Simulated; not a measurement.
**Cu(111) / 1 layer Zn(0001) / Cu(111): conductance against the energy step**

Wanted: the least effort in the energy step that serves for the transmission of Cu(111) / 1 layer Zn(0001) / Cu(111).

Main program and level: unnamed code; plane-wave DFT, PBE, PAW files; ballistic transport by layer matching (Landauer), zero bias.

Most raw output is cut from this account.

## 1. The structure

The cell holds 9 atoms: 8 Cu and 1 Zn. Its edges and angles: a = 2.556 Å, b = 2.556 Å, c = 19.385 Å, α = 90.0°, β = 90.0°, γ = 120.0°. It derives from Cu and Zn. Regions: lead, 8 atoms (8 Cu); films, 1 atom (1 Zn). The structure is stacked along c, and the current runs across the ab planes.

## 2. Rung 1

This rung of a ladder sets the energy step to 0.038 eV. Energies from -0.27 to 0.27 eV in steps of 0.038 eV cover the slope of the Fermi function at 300 K, so the program can form a conductance.

input.yaml reads:

```yaml
crystal:
  lattice:
    - [2.5561627297, 0.0, 0.0]
    - [-1.2780813649, 2.2137018601, 0.0]
    - [0.0, 0.0, 19.384837986]
  atoms:
    - { symbol: Cu, position: [0.0, 0.0, 0.0538332621] }
    - { symbol: Cu, position: [0.3333333333, 0.6666666667, 0.1614997864] }
    - { symbol: Cu, position: [0.6666666667, 0.3333333333, 0.2691663106] }
    - { symbol: Cu, position: [0.0, 0.0, 0.3768328349] }
    - { symbol: Zn, position: [0.3333333333, 0.6666666667, 0.5] }
    - { symbol: Cu, position: [0.6666666667, 0.3333333333, 0.6231671651] }
    - { symbol: Cu, position: [0.0, 0.0, 0.7308336894] }
    - { symbol: Cu, position: [0.3333333333, 0.6666666667, 0.8385002136] }
    - { symbol: Cu, position: [0.6666666667, 0.3333333333, 0.9461667379] }
kpoints:
  mp_grid: { grid: [14, 14, 2] }
hamiltonian:
  xc: pbe
scf:
  occupations: { method: fermi_dirac, width: 0.1 }
output:
  transmission:
    leads: [[0, 1]]
    kmesh: [22, 22]
    e_range: [-0.27, 0.27]
    de: 0.038
```

Run with:

```console
$ dft run input.yaml --threads 4 --pin off --max-ram 8192MiB --backend cpu --events-out ev --progress --plain --runs-dir out
```

Elapsed: 32 s, on 4 threads of Arm Neoverse N1, shared host; peak memory 0.74 GiB.

Numbers from this step:

* free energy: -56320.4150 eV
* energy at zero smearing: -56320.3666 eV
* Fermi energy: 15.94 eV
* cell area: 5.659 Å²
* step of the lead's potential: 9 meV
* ballistic conductance of the lead: 1.08e15 S/m²
* estimated errors of the lead's conductance: 0, 5.4, 0.1 % (band edges, k-mesh, distance from neutral)
* lead conductance per cell: 0.7893 G₀
* conductance of the junction: 9.58e14 S/m²
* junction conductance per cell: 0.6995 G₀
* estimated errors of the junction's conductance: 0, 0, 3.9, 0.3, 0.1 % (energy step, band edges, k-mesh, leads' steps, distance from neutral)
* area resistance that the stack adds (contact term taken off, spin by spin): 0.1187 fΩ m²

Per spin. Table of transmission, zone mean by energy, zero at the Fermi level:

| energy (eV) | transmission, zone mean |
| --- | --- |
| -0.270 | 0.667 |
| -0.232 | 0.678 |
| -0.194 | 0.695 |
| -0.156 | 0.701 |
| -0.118 | 0.702 |
| -0.080 | 0.702 |
| -0.042 | 0.701 |
| -0.004 | 0.700 |
| 0.034 | 0.698 |
| 0.072 | 0.697 |
| 0.110 | 0.695 |
| 0.148 | 0.693 |
| 0.186 | 0.691 |
| 0.224 | 0.689 |
| 0.262 | 0.710 |

Per spin. Table of open channels, zone mean, lead by energy, zero at the Fermi level:

| energy (eV) | open channels, zone mean, lead |
| --- | --- |
| -0.270 | 0.800 |
| -0.232 | 0.800 |
| -0.194 | 0.800 |
| -0.156 | 0.800 |
| -0.118 | 0.800 |
| -0.080 | 0.800 |
| -0.042 | 0.800 |
| -0.004 | 0.787 |
| 0.034 | 0.787 |
| 0.072 | 0.787 |
| 0.110 | 0.787 |
| 0.148 | 0.787 |
| 0.186 | 0.787 |
| 0.224 | 0.787 |
| 0.262 | 0.812 |

Transmission over k1 and k2. At -0.0040 eV from the Fermi level (the log's summary may quote the solved energy on the other side of it).

Values, 12 rows by 16 columns, each cell a mean:
```
0.88 0.80 0.87 0.91 0.91 0.91 0.90 0.86 0.82 0.86 0.15 0.00 0.00 0.00 0.00 0.32
0.77 0.89 0.93 0.95 0.96 0.97 0.96 0.95 0.93 0.89 0.71 0.17 0.00 0.00 0.00 0.00
0.77 0.91 0.95 0.98 0.99 0.99 0.99 0.99 0.98 0.96 0.93 0.79 0.36 0.02 0.00 0.00
0.77 0.92 0.96 0.99 0.99 0.92 0.83 0.82 0.92 0.98 0.98 0.95 0.88 0.51 0.07 0.00
0.82 0.90 0.95 0.99 0.98 0.80 0.38 0.18 0.33 0.72 0.95 0.99 0.96 0.90 0.68 0.53
0.85 0.83 0.93 0.98 0.99 0.85 0.32 0.00 0.00 0.12 0.68 0.97 0.99 0.95 0.88 0.85
0.92 0.86 0.87 0.95 0.98 0.98 0.79 0.33 0.00 0.00 0.43 0.89 0.99 0.97 0.93 0.85
0.56 0.07 0.44 0.86 0.94 0.98 0.98 0.90 0.67 0.57 0.71 0.92 0.99 0.98 0.95 0.90
0.52 0.00 0.01 0.29 0.75 0.93 0.97 0.99 0.98 0.96 0.96 0.99 1.00 0.98 0.95 0.91
0.53 0.00 0.00 0.00 0.12 0.64 0.89 0.94 0.97 0.98 0.98 0.98 0.98 0.96 0.93 0.89
0.61 0.03 0.00 0.00 0.00 0.05 0.53 0.85 0.89 0.92 0.94 0.94 0.94 0.92 0.89 0.83
0.90 0.66 0.41 0.39 0.39 0.40 0.59 0.95 0.81 0.87 0.81 0.80 0.80 0.80 0.80 0.86
```
Columns: k1 (b1) from -0.5 to 0.455; rows upwards: k2 (b2) from -0.5 to 0.455.

The lead's potential steps by 9 meV from period to period, small in itself. The program estimates the junction's conductance to 3.9 % from the k-mesh, 0.1 % from the leads' distance from neutral and 0.3 % from their steps.

By hand: 1/G − 1/G_lead = 1/0.9578 − 1/1.081 = 0.119 fΩ m² with G in 10¹⁵ S/m².

## 3. Rung 2

This rung of a ladder sets the energy step to 0.026 eV.

Edit input.yaml of step 2 so:

```diff
@@ -26,2 +26,2 @@
     e_range: [-0.27, 0.27]
-    de: 0.038
+    de: 0.026
```

Wall time 37 s (4 threads); peak memory 0.75 GiB.

Numbers from this step:

```
area resistance that the stack adds (contact term taken off, spin by spin) : 0.1188 fΩ m²
```

The conductance of the junction is 9.6e14 S/m², 0.0084 % under the 9.6e14 S/m² of the last finished run, within the error estimates, leads' steps apart, of 3.9 and 3.9 %.

## 4. Rung 3

This rung of a ladder sets the energy step to 0.013 eV.

Edit input.yaml of step 3 so:

```diff
@@ -26,2 +26,2 @@
     e_range: [-0.27, 0.27]
-    de: 0.026
+    de: 0.013
```

It took 49 s on 4 threads; peak memory 0.75 GiB.

Per spin. The transmission, zone mean by energy, zero at the Fermi level:

| energy (eV) | transmission, zone mean |
| --- | --- |
| -0.270 | 0.667 |
| -0.257 | 0.671 |
| -0.244 | 0.675 |
| -0.231 | 0.678 |
| -0.218 | 0.681 |
| -0.192 | 0.695 |
| -0.179 | 0.698 |
| -0.166 | 0.700 |
| -0.153 | 0.701 |
| -0.140 | 0.702 |
| -0.127 | 0.702 |
| -0.114 | 0.702 |
| -0.101 | 0.702 |
| -0.088 | 0.702 |
| -0.062 | 0.702 |
| -0.049 | 0.701 |
| -0.036 | 0.701 |
| -0.023 | 0.700 |
| -0.010 | 0.700 |
| 0.003 | 0.700 |
| 0.016 | 0.699 |
| 0.029 | 0.699 |
| 0.042 | 0.698 |
| 0.055 | 0.698 |
| 0.081 | 0.697 |
| 0.094 | 0.696 |
| 0.107 | 0.695 |
| 0.120 | 0.695 |
| 0.133 | 0.694 |
| 0.146 | 0.694 |
| 0.159 | 0.693 |
| 0.172 | 0.692 |
| 0.185 | 0.692 |
| 0.211 | 0.690 |
| 0.224 | 0.689 |
| 0.237 | 0.703 |
| 0.250 | 0.708 |
| 0.263 | 0.710 |

The conductance of the junction is 9.6e14 S/m², 0 % under the 9.6e14 S/m² of the last finished run, within the error estimates, leads' steps apart, of 3.9 and 3.9 %.

## 5. Rung 4

This rung of a ladder sets the energy step to 0.0065 eV.

Edit input.yaml of step 4 so:

```diff
@@ -26,2 +26,2 @@
     e_range: [-0.27, 0.27]
-    de: 0.013
+    de: 0.0065
```

Run time: 77 s. Hardware: 4 threads; peak memory 0.73 GiB; 5 min of CPU time.

Per spin. Transmission, zone mean against energy, zero at the Fermi level:

| energy (eV) | transmission, zone mean |
| --- | --- |
| -0.25050 | 0.673 |
| -0.22450 | 0.679 |
| -0.19850 | 0.693 |
| -0.17250 | 0.699 |
| -0.15300 | 0.701 |
| -0.12700 | 0.702 |
| -0.10750 | 0.702 |
| -0.10100 | 0.702 |
| -0.07500 | 0.702 |
| -0.04900 | 0.701 |
| -0.02300 | 0.700 |
| 0.00300 | 0.700 |
| 0.02250 | 0.699 |
| 0.04850 | 0.698 |
| 0.07450 | 0.697 |
| 0.10050 | 0.696 |
| 0.12650 | 0.694 |
| 0.15250 | 0.693 |
| 0.17200 | 0.692 |
| 0.19800 | 0.691 |
| 0.22400 | 0.689 |
| 0.25000 | 0.708 |

The conductance of the junction is 9.6e14 S/m², 0 % under the 9.6e14 S/m² of the last finished run, within the error estimates, leads' steps apart, of 3.9 and 3.9 %.

## 6. All levels side by side

Times are for 4 threads of Arm Neoverse N1, shared host. Results by setting:

| no. | rung (eV) | conductance of the junction (S/m²) | area resistance that the stack adds (contact term taken off, spin by spin) (fΩ m²) | time | memory (GiB) |
| --- | --- | --- | --- | --- | --- |
| 1 | 0.0065 | 9.58e14 | 0.1188 | 77 s | 0.73 |
| 2 | 0.013 | 9.58e14 | 0.1188 | 49 s | 0.75 |
| 3 | 0.026 | 9.58e14 | 0.1188 | 37 s | 0.75 |
| 4 | 0.038 | 9.58e14 | 0.1187 | 32 s | 0.74 |

The runs together. Transmission, zone mean against energy, zero at the Fermi level:

| energy (eV) | 0.0065 | 0.013 | 0.026 | 0.038 |
| --- | --- | --- | --- | --- |
| -0.25050 | 0.673 | 0.673 | 0.673 | 0.673 |
| -0.22450 | 0.679 | 0.679 | 0.679 | 0.681 |
| -0.19850 | 0.693 | 0.693 | 0.692 | 0.693 |
| -0.17250 | 0.699 | 0.699 | 0.699 | 0.698 |
| -0.15300 | 0.701 | 0.701 | 0.701 | 0.701 |
| -0.12700 | 0.702 | 0.702 | 0.702 | 0.702 |
| -0.11400 | 0.702 | 0.702 | 0.702 | 0.702 |
| -0.10750 | 0.702 | 0.702 | 0.702 | 0.702 |
| -0.10100 | 0.702 | 0.702 | 0.702 | 0.702 |
| -0.07500 | 0.702 | 0.702 | 0.702 | 0.702 |
| -0.04900 | 0.701 | 0.701 | 0.701 | 0.701 |
| -0.02300 | 0.700 | 0.700 | 0.700 | 0.700 |
| 0.00300 | 0.700 | 0.700 | 0.700 | 0.700 |
| 0.02250 | 0.699 | 0.699 | 0.699 | 0.699 |
| 0.04850 | 0.698 | 0.698 | 0.698 | 0.698 |
| 0.07450 | 0.697 | 0.697 | 0.697 | 0.697 |
| 0.10050 | 0.696 | 0.696 | 0.696 | 0.696 |
| 0.12650 | 0.694 | 0.694 | 0.694 | 0.694 |
| 0.15250 | 0.693 | 0.693 | 0.693 | 0.693 |
| 0.17200 | 0.692 | 0.692 | 0.692 | 0.692 |
| 0.19800 | 0.691 | 0.691 | 0.691 | 0.691 |
| 0.22400 | 0.689 | 0.689 | 0.689 | 0.689 |
| 0.25000 | 0.708 | 0.708 | 0.708 | 0.703 |

## 7. Results

```yaml
conductance_energy_step_0p038: 0.9578×10¹⁵ S/m²
conductance_energy_step_0p026: 0.9578×10¹⁵ S/m²
conductance_energy_step_0p013: 0.9578×10¹⁵ S/m²
conductance_energy_step_0p0065: 0.9578×10¹⁵ S/m²
```

**Reading.** Over the ladder the conductance spans 0.0084 %. Distance from the last rung (0.0065, 77 s): 0.038: 0.0084 % in 32 s; 0.026: 0 % in 37 s; 0.013: 0 % in 49 s. From 0.038 on, every rung lies within 2 % of the last, at 42 % of its time. The area resistance, a difference of two terms and so more sensitive, spans 0.119 to 0.119 fΩ m² over the rungs at advised settings. The last rung is a reference, not a proven limit, and errors from the settings that all rungs share don't show in this ladder. Zn(0001) is compressed by 4.1 % in plane to fit Cu(111).

[Logs are printed without paths, hosts, clocks, repeated set-up lines and the standing remarks that a program may print on its own settings, such as how far it seeks lower states.]

[Hosts, paths, dates, database ids (printed as entryN), source tags and the programs' standing remarks are cut or masked in the printed files.]
